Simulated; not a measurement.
# Calculated records

```cif
data_zncr2p2
_symmetry_space_group_name_H-M 'I4/mmm'
_symmetry_Int_Tables_number 139
_cell_length_a 3.8975
_cell_length_b 3.8975
_cell_length_c 8.8218
_cell_angle_alpha 90.000
_cell_angle_beta 90.000
_cell_angle_gamma 90.000
_cell_volume 134.01
loop_
_atom_site_label
_atom_site_type_symbol
_atom_site_symmetry_multiplicity
_atom_site_Wyckoff_symbol
_atom_site_fract_x
_atom_site_fract_y
_atom_site_fract_z
_atom_site_occupancy
Zn1 Zn 2 a 0.00000 0.00000 0.00000 1
Cr1 Cr 4 d 0.50000 0.00000 0.25000 1
P1 P 4 e 0.00000 0.00000 0.37715 1
_calc_subject 'ZnCr2P2, from a guessed structure to a relaxed one'
_calc_method 'DFT, PBEsol, plane-wave PAW, files of the set soft_1, scalar-relativistic, ferromagnetic start, cell and ions relaxed at zero pressure; PAW set soft_1 (and 1 further level or step)'
_calc_program 'unnamed code'
_calc_settings_of_one_run 'cutoff 420 eV, 10×10×10 k-mesh, Fermi-Dirac occupations, smearing width 0.05 eV, collinear spin, PAW set soft 1, starting moments 0 3 3 0 0 μB'
_calc_cost '2 runs, 62 s in all on 4 threads of Intel Xeon 6975P-C (Granite Rapids), shared host (the runs of this entry)'
_calc_notes 'The run is spin-polarised, with a total moment of 1.13 μB a cell (absolute 1.35). Bands cross the Fermi level, so it is a metal or semimetal at this level.'
_calc_space_group_relaxed 'I4/mmm'
_calc_conventional_cell 'a = 3.898, b = 3.898, c = 8.822 Å; α = 90.0°, β = 90.0°, γ = 90.0°'
_calc_volume_per_atom '13.40 Å³ (guess 13.97)'
_calc_total_moment '1.13 μB in the cell of 5 atoms'
```

[Logs are printed without paths, hosts, clocks, repeated set-up lines and the standing remarks that a program may print on its own settings, such as how far it seeks lower states.]

[Hosts, paths, dates, database ids (printed as entryN), source tags and the programs' standing remarks are cut or masked in the printed files.]
